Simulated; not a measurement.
# V(110) + 3 layers Cr(110) / 5.0 Å vacuum / V(110) under bias

How does V(110) + 3 layers Cr(110) / 5.0 Å vacuum / V(110) conduct as the bias rises, and where does the voltage fall?

Program: an electronic-structure code. Level of theory: plane-wave DFT, PBE, PAW files; density and current solved under bias between two reservoirs (Landauer), atoms on ideal sites; PAW set soft_1. Results are calculated unless marked as measured.

### Step 1. The starting structure

The cell holds 27 atoms: 24 V and 3 Cr. Its edges and angles: a = 2.621 Å, b = 2.621 Å, c = 71.774 Å, α = 90.0°, β = 90.0°, γ = 109.5°. It derives from V and Cr. Regions: left lead, 15 atoms (12 V and 3 Cr); right lead, 12 atoms (12 V). Vacuum lies along c.

### Step 2. Under bias

The density is solved on a 8×8 mesh with one point along the slab's normal, since vacuum closes the cell; the transmission takes a finer 18×18 mesh, because tunnelling weighs small parts of the zone. The current is taken at 300 K, and the energy step of 0.036 eV resolves that Fermi function; the density is filled with the wider smearing of 0.1 eV, which the coarser mesh needs. The outer part of each lead acts as a reservoir. Both signs of the bias are run because the two electrodes differ.

input.yaml

```yaml
crystal:
  lattice:
    - [1.513, -2.1397051199, 0.0]
    - [1.513, 2.1397051199, 0.0]
    - [0.0, 0.0, 71.7738637686]
  atoms:
    - { symbol: V, position: [0.0, 0.0, 0.097528538] }
    - { symbol: V, position: [0.5, 0.5, 0.1273402969] }
    - { symbol: V, position: [0.0, 0.0, 0.1571520557] }
    - { symbol: V, position: [0.5, 0.5, 0.1869638146] }
    - { symbol: V, position: [0.0, 0.0, 0.2167755735] }
    - { symbol: V, position: [0.5, 0.5, 0.2465873324] }
    - { symbol: V, position: [0.0, 0.0, 0.2763990912] }
    - { symbol: V, position: [0.5, 0.5, 0.3062108501] }
    - { symbol: V, position: [0.0, 0.0, 0.336022609] }
    - { symbol: V, position: [0.5, 0.5, 0.3658343678] }
    - { symbol: V, position: [0.0, 0.0, 0.3956461267] }
    - { symbol: V, position: [0.5, 0.5, 0.4254578856] }
    - { symbol: Cr, position: [0.0, 0.0, 0.4532667866] }
    - { symbol: Cr, position: [0.5, 0.5, 0.4790728298] }
    - { symbol: Cr, position: [0.0, 0.0, 0.504878873] }
    - { symbol: V, position: [0.0, 0.0, 0.5745421144] }
    - { symbol: V, position: [0.5, 0.5, 0.6043538733] }
    - { symbol: V, position: [0.0, 0.0, 0.6341656322] }
    - { symbol: V, position: [0.5, 0.5, 0.663977391] }
    - { symbol: V, position: [0.0, 0.0, 0.6937891499] }
    - { symbol: V, position: [0.5, 0.5, 0.7236009088] }
    - { symbol: V, position: [0.0, 0.0, 0.7534126676] }
    - { symbol: V, position: [0.5, 0.5, 0.7832244265] }
    - { symbol: V, position: [0.0, 0.0, 0.8130361854] }
    - { symbol: V, position: [0.5, 0.5, 0.8428479443] }
    - { symbol: V, position: [0.0, 0.0, 0.8726597031] }
    - { symbol: V, position: [0.5, 0.5, 0.902471462] }
kpoints:
  mp_grid: { grid: [8, 8, 1] }
hamiltonian:
  xc: pbe
  pseudopotentials: { kind: paw, paw: { folder: soft_1 } }
scf:
  occupations: { method: fermi_dirac, width: 0.1 }
  max_iter: 80
output:
  current_voltage:
    leads: [[5, 7], [20, 22]]
    bias: [0.5, -0.5, 1.0, -1.0]
    kmesh: [18, 18]
    de: 0.036
    electrode_ends: [14, 15]
  write_potential: true
  write_density: true
  volumetric_format: npy
  elf: true
```

Command:

```console
dft run input.yaml --threads 4 --pin off --max-ram 15360MiB --backend cpu --events-out ev --progress --plain --runs-dir out
```

Numbers of over 12 decimals in the logs are rounded to 6 here.

The program printed:

```text
Engine: dft, aarch64-unknown-linux-gnu
Pseudopotentials: kind: paw
Pseudopotential: V, paw, valence charge 13, recommended cutoff 420 eV (normal), soft_1/V.paw
Pseudopotential: Cr, paw, valence charge 14, recommended cutoff 420 eV (normal), soft_1/Cr.paw
Functional definition: PBE
  parameter kappa = 0.804
  parameter beta = 0.066725
  exchange = pbe_x(kappa = kappa, mu = beta*pi^2/3)
  correlation = pbe_c(beta = beta)
Crystal: 27 atoms, lattice volume = 464.718 Å³
Basis set: ecut = 420 eV, 9101 PW (Γ)
Bands: 213, of which v1, the nominal top of the filled ones, is band 177 counted from 1 (176 counted from 0)
Symmetry: 4 space group operations
Space group: Cmm2 (ITA 35), of the structure as read, at distance tolerance 7.7e-5 Å
k-points: 21 of 64
Non-local potential: V, projectors of the file, l = 0: 3, l = 1: 2, l = 2: 3, l = 3: 1
Non-local potential: Cr, projectors of the file, l = 0: 3, l = 1: 2, l = 2: 3, l = 3: 1
PAW form: soft (Blöchl's): semilocal exchange-correlation on the pseudo side does not see the compensation charge
PAW one-centre angular grid: V, 590 points (default); XC on 64 Gauss nodes
PAW one-centre angular grid: Cr, 590 points (default); XC on 64 Gauss nodes
Initial wavefunctions: pseudopotential atomic-orbital guess
Functional: x = pbe(κ = 0.804, μ = 0.219515), c = pbe(β = 0.066725)
SCF iter   1: F=—  HF=-80066.004385 eV  |F-HF|=—  |Δ(HF+E_count)|=         —  Δρ=1.98e-1  dr2=8.63e3  ethr=3.10e-3  ⟨swp⟩=8.9  Hψ=19258  notcnv=0
preconditioner: auto → LDOS  [metal: Δε(μ)=0.006 eV  Ē_g=3.546 eV  σ=0.100 eV  W_gap=0.02  n_scr=110 (ndim 8)  ℏωp=20.2 eV  f_vac=0.171  D(μ)=17.31/eV (n_scr^D=102)  β→1.0]
SCF iter   2: F=—  HF=-80262.070623 eV  |F-HF|=—  |Δ(HF+E_count)|=    1.96e2  Δρ=4.98e-1  dr2=3.09e4  ethr=3.10e-3  ⟨swp⟩=24.5  Hψ=83514  notcnv=0  defer=54  recentre
SCF iter   3: F=—  HF=-80033.032173 eV  |F-HF|=—  |Δ(HF+E_count)|=    2.29e2  Δρ=8.53e-2  dr2=2.48e2  ethr=3.10e-3  ⟨swp⟩=26.4  Hψ=46213  notcnv=0  defer=42
SCF iter   4: F=—  HF=-80029.039718 eV  |F-HF|=—  |Δ(HF+E_count)|=    3.99e0  Δρ=5.25e-2  dr2=1.82e2  ethr=3.10e-3  ⟨swp⟩=10.4  Hψ=17854  notcnv=0  defer=82
SCF iter   5: F=—  HF=-80027.920838 eV  |F-HF|=—  |Δ(HF+E_count)|=    1.12e0  Δρ=2.41e-2  dr2=2.96e1  ethr=3.10e-3  ⟨swp⟩=4.4  Hψ=6870  notcnv=0  defer=17
SCF iter   6: F=—  HF=-80027.535367 eV  |F-HF|=—  |Δ(HF+E_count)|=   3.85e-1  Δρ=1.81e-2  dr2=5.55e0  ethr=3.10e-3  ⟨swp⟩=8.1  Hψ=10454  notcnv=0  defer=52
SCF iter   7: F=—  HF=-80027.387177 eV  |F-HF|=—  |Δ(HF+E_count)|=   1.48e-1  Δρ=6.14e-3  dr2=2.20e0  ethr=1.57e-3  ⟨swp⟩=3.8  Hψ=6485  notcnv=0  defer=10
SCF iter   8: F=—  HF=-80027.373690 eV  |F-HF|=—  |Δ(HF+E_count)|=   1.35e-2  Δρ=3.92e-3  dr2=4.25e-1  ethr=6.21e-4  ⟨swp⟩=5.0  Hψ=7082  notcnv=0  defer=20
SCF iter   9: F=—  HF=-80027.361721 eV  |F-HF|=—  |Δ(HF+E_count)|=   1.20e-2  Δρ=9.12e-4  dr2=2.85e-2  ethr=1.20e-4  ⟨swp⟩=3.2  Hψ=6441  notcnv=0  defer=5
SCF iter  10: F=—  HF=-80027.361716 eV  |F-HF|=—  |Δ(HF+E_count)|=   5.20e-6  Δρ=4.45e-4  dr2=2.08e-3  ethr=8.04e-6  ⟨swp⟩=2.6  Hψ=6052  notcnv=0  defer=2
SCF iter  11: F=—  HF=-80027.361845 eV  |F-HF|=—  |Δ(HF+E_count)|=   1.29e-4  Δρ=8.80e-5  dr2=1.18e-4  ethr=5.88e-7  ⟨swp⟩=3.0  Hψ=6864  notcnv=0  defer=3
SCF iter  12: F=—  HF=-80027.361874 eV  |F-HF|=—  |Δ(HF+E_count)|=   2.93e-5  Δρ=5.31e-5  dr2=7.58e-5  ethr=3.34e-8  ⟨swp⟩=3.7  Hψ=7456  notcnv=0  defer=2
SCF iter  13: F=—  HF=-80027.362163 eV  |F-HF|=—  |Δ(HF+E_count)|=   2.89e-4  Δρ=1.76e-5  dr2=7.96e-6  ethr=2.14e-8  ⟨swp⟩=2.1  Hψ=5546  notcnv=0
SCF iter  14: F=—  HF=-80027.362163 eV  |F-HF|=—  |Δ(HF+E_count)|=   5.08e-7  Δρ=8.03e-6  dr2=2.68e-6  ethr=2.25e-9  ⟨swp⟩=2.7  Hψ=6474  notcnv=0
SCF iter  15: F=—  HF=-80027.362163 eV  |F-HF|=—  |Δ(HF+E_count)|=   8.14e-8  Δρ=4.68e-6  dr2=6.49e-7  ethr=7.56e-10  ⟨swp⟩=2.2  Hψ=5917  notcnv=0
SCF iter  16: F=-80027.362163 eV  HF=-80027.362163 eV  |F-HF|=8.03e-8  |Δ(HF+E_count)|=   1.38e-8  Δρ=1.76e-6  dr2=8.84e-8  ethr=2.82e-11  ⟨swp⟩=26.8  Hψ=27163  notcnv=0
SCF 1 converged in 16 iterations: F = -80027.362163 eV  dr2 = 8.84e-8
  greatest PAW one-centre occupation: 1.000 electrons in one spin orbital (limit 2), on the Cr atom at site 13 (counted from 0), in its partial waves of l = 0
bias +0 V, iteration  1: dr2 1.87e-1 eV, mean Fermi level 12.0533 eV
bias +0 V, iteration  2: dr2 1.53e-3 eV, mean Fermi level 12.0545 eV
bias +0 V, iteration  3: dr2 7.95e-4 eV, mean Fermi level 12.0529 eV
bias +0 V, iteration  4: dr2 1.54e-4 eV, mean Fermi level 12.0538 eV
bias +0 V, iteration  5: dr2 3.55e-5 eV, mean Fermi level 12.0540 eV
bias +0 V, iteration  6: dr2 3.25e-6 eV, mean Fermi level 12.0541 eV
bias +0 V, iteration  7: dr2 6.18e-8 eV, mean Fermi level 12.0541 eV
bias +0.5 V, iteration  1: dr2 2.97e3 eV, mean Fermi level 12.0719 eV
bias +0.5 V, iteration  2: dr2 6.14e2 eV, mean Fermi level 12.0479 eV
bias +0.5 V, iteration  3: dr2 2.84e1 eV, mean Fermi level 12.0368 eV
bias +0.5 V, iteration  4: dr2 3.82e-2 eV, mean Fermi level 12.0382 eV
bias +0.5 V, iteration  5: dr2 5.22e-3 eV, mean Fermi level 12.0376 eV
bias +0.5 V, iteration  6: dr2 7.76e-4 eV, mean Fermi level 12.0377 eV
bias +0.5 V, iteration  7: dr2 9.78e-4 eV, mean Fermi level 12.0376 eV
bias +0.5 V, iteration  8: dr2 5.69e-5 eV, mean Fermi level 12.0375 eV
bias +0.5 V, iteration  9: dr2 6.20e-6 eV, mean Fermi level 12.0374 eV
bias +0.5 V, iteration 10: dr2 3.03e-7 eV, mean Fermi level 12.0374 eV
bias +0.5 V, iteration 11: dr2 2.05e-7 eV, mean Fermi level 12.0374 eV
bias +0.5 V, iteration 12: dr2 1.94e-8 eV, mean Fermi level 12.0374 eV
bias -0.5 V, iteration  1: dr2 1.73e-1 eV, mean Fermi level 12.0712 eV
bias -0.5 V, iteration  2: dr2 7.59e-2 eV, mean Fermi level 12.0723 eV
bias -0.5 V, iteration  3: dr2 1.15e-2 eV, mean Fermi level 12.0708 eV
bias -0.5 V, iteration  4: dr2 8.07e-4 eV, mean Fermi level 12.0716 eV
bias -0.5 V, iteration  5: dr2 2.68e-4 eV, mean Fermi level 12.0715 eV
bias -0.5 V, iteration  6: dr2 7.65e-5 eV, mean Fermi level 12.0716 eV
bias -0.5 V, iteration  7: dr2 1.02e-5 eV, mean Fermi level 12.0716 eV
bias -0.5 V, iteration  8: dr2 8.61e-7 eV, mean Fermi level 12.0716 eV
bias -0.5 V, iteration  9: dr2 1.25e-7 eV, mean Fermi level 12.0716 eV
bias -0.5 V, iteration 10: dr2 1.63e-8 eV, mean Fermi level 12.0716 eV
bias +1 V, iteration  1: dr2 2.13e0 eV, mean Fermi level 12.0167 eV
bias +1 V, iteration  2: dr2 1.41e0 eV, mean Fermi level 12.0195 eV
bias +1 V, iteration  3: dr2 1.47e-1 eV, mean Fermi level 12.0179 eV
bias +1 V, iteration  4: dr2 4.92e-2 eV, mean Fermi level 12.0184 eV
bias +1 V, iteration  5: dr2 8.70e-3 eV, mean Fermi level 12.0173 eV
bias +1 V, iteration  6: dr2 1.24e-3 eV, mean Fermi level 12.0176 eV
bias +1 V, iteration  7: dr2 4.60e-5 eV, mean Fermi level 12.0176 eV
bias +1 V, iteration  8: dr2 2.01e-5 eV, mean Fermi level 12.0176 eV
bias +1 V, iteration  9: dr2 5.67e-6 eV, mean Fermi level 12.0176 eV
bias +1 V, iteration 10: dr2 3.60e-7 eV, mean Fermi level 12.0176 eV
bias +1 V, iteration 11: dr2 9.93e-8 eV, mean Fermi level 12.0176 eV
bias -1 V, iteration  1: dr2 6.46e0 eV, mean Fermi level 12.0892 eV
bias -1 V, iteration  2: dr2 2.36e0 eV, mean Fermi level 12.0926 eV
bias -1 V, iteration  3: dr2 6.22e-1 eV, mean Fermi level 12.0906 eV
bias -1 V, iteration  4: dr2 2.64e-1 eV, mean Fermi level 12.0919 eV
bias -1 V, iteration  5: dr2 1.88e-2 eV, mean Fermi level 12.0901 eV
bias -1 V, iteration  6: dr2 2.73e-3 eV, mean Fermi level 12.0902 eV
bias -1 V, iteration  7: dr2 1.30e-3 eV, mean Fermi level 12.0906 eV
bias -1 V, iteration  8: dr2 1.16e-4 eV, mean Fermi level 12.0905 eV
bias -1 V, iteration  9: dr2 9.64e-6 eV, mean Fermi level 12.0905 eV
bias -1 V, iteration 10: dr2 1.60e-6 eV, mean Fermi level 12.0905 eV
bias -1 V, iteration 11: dr2 2.46e-7 eV, mean Fermi level 12.0905 eV
bias -1 V, iteration 12: dr2 4.81e-8 eV, mean Fermi level 12.0905 eV
transmission: 381 of 3731 steps passed
transmission: 750 of 3731 steps passed
[...]
transmission: 3731 of 3731 steps passed
WARN: The output density's exchange-correlation potential varies sharply where the density is thin. Do not read a vacuum level from v_tot or v_xc, or from such a field of the output density. On a cell that repeats whose density bears no net charge and no dipole along the vacuum's axis use v_es (v_loc + v_h of the components); under efield.dipole_correction with no amplitude use v_es + v_field, which holds any externa [...]
SCF converged after 16 iterations
Free energy (F): -80027.362163 eV
Harris-Foulkes:  -80027.362163 eV  (|F-HF|=8.03e-8)
Internal energy: -80025.904502 eV  (E = F + TS)
E sigma→0 (E₀):  -80026.633332 eV
Entropy (-TS):   -1.457661 eV (-53.987 meV/atom)
Fermi energy:    12.050432 eV
--- Per-component energies (eV) ---
  E_band       = -5611.321539
  E_kinetic    = 7979.180084
  E_local      = -548599.170853  (includes V_loc(G=0)·N_el)
  E_nonlocal   = 2081.851289
  E_hartree    = 271370.668793
  E_xc         = -3099.161648
  E_vxc        = -3922.450353  (∫ρ·V_xc dr)
  E_paw        = -30660.571805  (= ΣΔE_a)
  E_vpaw       = -5892.189890  (= ΣTr[D̂ρ^β])
  E_aug_tail   = 0.026326  (compensation charges beyond the density's cutoff)
  E_ewald      = 220901.273312
  E_smearing   = -1.457661  (= −TS)
  E_closure    = -0.000000  (closes the sum)
  Σ components = -80027.362163   (vs F -80027.362163, Δ=0.00e0)
--- Band table (eV; the first three rows and the last of 21) ---
  k-point 0: bands = [... 173 lower, 12.3036, 12.3146, 12.3318, 12.3423, 12.3457, 12.3508, 12.4052, 12.4063, ... 32 higher]
  k-point 1: bands = [... 173 lower, 12.0910, 12.0980, 12.1229, 12.1778, 12.1827, 12.1985, 12.2316, 12.2414, ... 32 higher]
  k-point 2: bands = [... 173 lower, 11.6901, 11.6984, 11.7287, 11.7386, 11.7918, 11.8047, 11.8433, 11.8460, ... 32 higher]
  k-point 20: bands = [... 173 lower, 12.9954, 13.0514, 13.0538, 13.0551, 13.3137, 13.3997, 13.4804, 13.4923, ... 32 higher]
--- Current–voltage curve ---
  leads      : [5, 7] from 7.00 to 30.54 and [20, 22] from 41.24 to 64.77 Å, reservoirs outside 21.98 and 49.80
  electrodes : end at 36.24 and 41.24 Å
  density    : 436 bands, filled at a thermal energy of 1.000e-1 eV; current at 300 K
  bias (V)   current (A)   every other point   every other energy   edges, levels   drop (V)   electrons moved   misfit (meV)   iterations
        +0      0.0000e0            0.0000e0             0.0000e0        0.0000e0     +0.000            0.00e0           32.8   7
      +0.5     3.1868e-6           2.8403e-6            3.1834e-6       1.5450e-7     +0.465           4.79e-3           37.9   12
      -0.5    -2.7632e-6          -2.8558e-6           -2.7312e-6       2.9735e-7     -0.467          -2.76e-3           33.7   10
        +1     4.4549e-6           4.6244e-6            4.4422e-6       5.9812e-8     +0.936           5.03e-3           52.7   11
        -1    -2.9979e-6          -2.7547e-6           -3.0017e-6       7.7327e-8     -0.961          -3.10e-3           55.5   12
  At 0 V the conductance is 1.0279e-5 S, 1.5875e14 S/m².
```

Wall time 54 min (4 threads of Arm Neoverse V1, shared host); peak memory 7.2 GiB; 3.4 h of CPU time.

Reading the cycles: dr2 is the Hartree energy of the density residual (eV), the measure of convergence; HF is the Harris–Foulkes estimate of the energy, which meets the free energy F at convergence.

This run has no spin polarisation, although Cr and V can carry a moment.

Numbers from this step:

| Property | Result |
| --- | --- |
| free energy | -80027.3622 eV |
| energy at zero smearing | -80026.6333 eV |
| Fermi energy | 12.05 eV |
| conductance at 0 V | 1.59e14 S/m² |
| conductance at 0 V per cell | 0.1327 G₀ |
| current at 0.5 V | 3.19e-6 A |
| voltage drop at 0.5 V | 0.4648 V |
| current at -0.5 V | -2.76e-6 A |
| voltage drop at -0.5 V | -0.4672 V |
| current at 1 V | 4.45e-6 A |
| voltage drop at 1 V | 0.9356 V |
| current at -1 V | -3.00e-6 A |
| voltage drop at -1 V | -0.9608 V |
| cell area | 6.475 Å² |
| I/V at the lowest positive bias, per cell | 0.08226 G₀ |

Cell area 6.475 Å². Current through one cell, I against bias:

| bias (V) | current through one cell, I (μA) |
| --- | --- |
| -1.000 | -3.00 |
| -0.500 | -2.76 |
| 0.000 | 0 |
| 0.500 | 3.19 |
| 1.000 | 4.45 |

Curves for up to five of the biases; the window between the two Fermi levels is ±V/2. Transmission per spin, zone mean against energy, zero at the mean Fermi level; read off at these points:

| energy (eV) | 0 V | 0.5 V | -0.5 V | 1 V | -1 V |
| --- | --- | --- | --- | --- | --- |
| -0.792 | - | - | - | 0.0152 | 0.0242 |
| -0.720 | - | - | - | 0.0287 | 0.0490 |
| -0.648 | - | - | - | 0.0835 | 0.0707 |
| -0.540 | - | 0.150 | 0.0505 | 0.0824 | 0.0405 |
| -0.468 | - | 0.138 | 0.0617 | 0.0789 | 0.0485 |
| -0.396 | - | 0.129 | 0.0476 | 0.0883 | 0.0479 |
| -0.324 | - | 0.115 | 0.0727 | 0.116 | 0.0401 |
| -0.252 | 0.117 | 0.105 | 0.0841 | 0.0824 | 0.0632 |
| -0.216 | 0.123 | 0.107 | 0.0925 | 0.0592 | 0.0443 |
| -0.144 | 0.117 | 0.0957 | 0.0722 | 0.0564 | 0.0283 |
| -0.072 | 0.122 | 0.0685 | 0.0909 | 0.0645 | 0.0147 |
| 0.000 | 0.142 | 0.0614 | 0.0746 | 0.0444 | 0.0253 |
| 0.072 | 0.133 | 0.0850 | 0.0667 | 0.0180 | 0.0164 |
| 0.144 | 0.118 | 0.0847 | 0.0554 | 0.0240 | 0.0164 |
| 0.252 | 0.0844 | 0.0701 | 0.0563 | 0.0292 | 0.0433 |
| 0.324 | - | 0.0581 | 0.0547 | 0.0587 | 0.0506 |
| 0.396 | - | 0.0485 | 0.0521 | 0.0628 | 0.0532 |
| 0.468 | - | 0.0461 | 0.0640 | 0.0642 | 0.0527 |
| 0.540 | - | 0.0473 | 0.0663 | 0.0721 | 0.0767 |
| 0.648 | - | - | - | 0.0643 | 0.0756 |
| 0.720 | - | - | - | 0.0706 | 0.0653 |
| 0.792 | - | - | - | 0.0509 | 0.0363 |

The open channels of the leads at 0 V, zone mean by energy, zero at the Fermi level:

| energy (eV) | channels left | channels right |
| --- | --- | --- |
| -0.288 | 1.84 | 1.84 |
| -0.252 | 2.01 | 1.98 |
| -0.216 | 2.00 | 2.00 |
| -0.180 | 1.96 | 1.95 |
| -0.144 | 1.91 | 1.91 |
| -0.108 | 1.92 | 1.92 |
| -0.072 | 1.78 | 1.78 |
| -0.036 | 1.73 | 1.73 |
| 0.000 | 1.70 | 1.70 |
| 0.036 | 1.67 | 1.65 |
| 0.072 | 1.61 | 1.61 |
| 0.108 | 1.55 | 1.55 |
| 0.144 | 1.43 | 1.43 |
| 0.180 | 1.34 | 1.34 |
| 0.216 | 1.30 | 1.29 |
| 0.252 | 1.14 | 1.14 |
| 0.288 | 1.09 | 1.09 |

Table of Hartree potential energy less that at 0 V, planar mean by z:

| z (Å) | 0.5 V (eV) | -0.5 V (eV) | 1 V (eV) | -1 V (eV) |
| --- | --- | --- | --- | --- |
| 0.0 | -0.0184 | 0.0155 | -0.0374 | 0.0353 |
| 2.5 | 0.109 | -0.112 | 0.218 | -0.220 |
| 5.0 | 0.224 | -0.225 | 0.446 | -0.447 |
| 7.5 | 0.233 | -0.232 | 0.464 | -0.463 |
| 10.0 | 0.233 | -0.232 | 0.463 | -0.463 |
| 12.5 | 0.232 | -0.232 | 0.462 | -0.463 |
| 15.0 | 0.230 | -0.230 | 0.458 | -0.462 |
| 17.5 | 0.226 | -0.229 | 0.449 | -0.460 |
| 20.0 | 0.222 | -0.227 | 0.440 | -0.457 |
| 22.5 | 0.218 | -0.219 | 0.432 | -0.454 |
| 25.0 | 0.215 | -0.214 | 0.427 | -0.453 |
| 27.5 | 0.214 | -0.212 | 0.423 | -0.446 |
| 30.0 | 0.206 | -0.208 | 0.401 | -0.423 |
| 32.5 | 0.189 | -0.187 | 0.354 | -0.361 |
| 35.0 | 0.184 | -0.159 | 0.335 | -0.303 |
| 37.5 | 0.140 | -0.0976 | 0.207 | -0.165 |
| 40.0 | -0.169 | 0.146 | -0.158 | 0.236 |
| 42.5 | -0.218 | 0.212 | -0.391 | 0.435 |
| 45.0 | -0.240 | 0.232 | -0.464 | 0.469 |
| 47.5 | -0.256 | 0.255 | -0.506 | 0.513 |
| 50.0 | -0.253 | 0.254 | -0.511 | 0.512 |
| 52.5 | -0.254 | 0.252 | -0.518 | 0.513 |
| 55.0 | -0.256 | 0.257 | -0.524 | 0.525 |
| 57.5 | -0.264 | 0.265 | -0.533 | 0.533 |
| 60.0 | -0.266 | 0.267 | -0.536 | 0.536 |
| 62.5 | -0.266 | 0.267 | -0.536 | 0.536 |
| 65.0 | -0.267 | 0.268 | -0.537 | 0.537 |
| 67.5 | -0.232 | 0.230 | -0.465 | 0.464 |
| 70.0 | -0.109 | 0.106 | -0.218 | 0.217 |

Valence density in the ca plane at fractional y = 0.000, with atoms of V and Cr within 0.2 Å of it. It is the smooth field of the valence electrons, not physical close to the nuclei.

Ten steps, logarithmic in the rise over the least value, from '0' (0 e/Å³) to '9' (19 e/Å³), each cell a mean:
```
58873111111268863111112589742111247985100000
36652111111246642111112356522111225653100000
23321111111123321111111223221111122321000000
11111111111111111111111112111111111211000000
12221111111112211111111122211111112221000000
24532111111135531111111245421111124542000000
47863111111257752111112478732111237874100000
68974111111369973111112589842111248995100000
```
Columns run along c (16.0 Å, from fractional 0.33 to 0.55 of the cell), rows up along a (2.6 Å). Atoms in or near the plane, at fractional coordinates: V at (0.34, 0.00), V at (0.40, 0.00), Cr at (0.45, 0.00), Cr at (0.50, 0.00).

ELF in the ca plane at fractional y = 0.000, with atoms of V and Cr within 0.2 Å of it. It is the smooth field of the valence electrons, not physical close to the nuclei.

Ten even steps from '0' (0.03) to '9' (0.89), each cell a mean:
```
57763244443157762344442379622444326973000000
25641343344135631343343245313333313542000000
12212442234312213432244222124323422221111000
32224542235532235532245432345333443233331001
21123542235421124532245321234323432222221000
14431343234224422442343233213333422431010000
47762243343147751343342267522434325763000000
57773244453267762354442489732444237984000000
```
Columns run along c (16.0 Å, from fractional 0.33 to 0.55 of the cell), rows up along a (2.6 Å). Atoms in or near the plane, at fractional coordinates: V at (0.34, 0.00), V at (0.40, 0.00), Cr at (0.45, 0.00), Cr at (0.50, 0.00).

Electrostatic potential energy in the ca plane at fractional y = 0.000, with atoms of V and Cr within 0.2 Å of it. With pseudopotentials it is smooth inside the atoms' cores, unlike the true potential.

Values in eV, 5 rows by 16 columns, each cell a mean:
```
-24 -12  13  12 -15 -22  11  13  -6 -18   9  12 -15 -13  13  16
 -1   5  12  12   4   0  12  11   7  -1  11  11   2   4  15  16
  9  11  11  12  11  10  13  11  12   9  12  11  10  11  16  16
-11  -1  12  12  -3 -10  12  12   2 -10  11  11  -6  -3  15  16
-25 -15  13  13 -17 -24  11  13  -8 -17   8  12 -15 -14  13  16
```
Columns run along c (16.0 Å, from fractional 0.33 to 0.55 of the cell; values clipped at the 3rd and 97th percentile), rows up along a (2.6 Å). Atoms in or near the plane, at fractional coordinates: V at (0.34, 0.00), V at (0.40, 0.00), Cr at (0.45, 0.00), Cr at (0.50, 0.00).

The biased cycles converged, and the potential of a lead differs from one period to the next by at most 55 meV, more than the few hundredths of an eV wanted.

By hand: at 1 V the transmission averages 0.0574 per spin between −V/2 and V/2, so I ≈ G0 T V = 7.748×10⁻⁵ S × 0.0574 × 1 V = 4.4e-6 A, against 4.5e-6 A from the program's sum.

[end of part 1 of 2]

[Logs are printed without paths, hosts, clocks, repeated set-up lines and the standing remarks that a program may print on its own settings, such as how far it seeks lower states.]

[Hosts, paths, dates, database ids (printed as entryN), source tags and the programs' standing remarks are cut or masked in the printed files.]
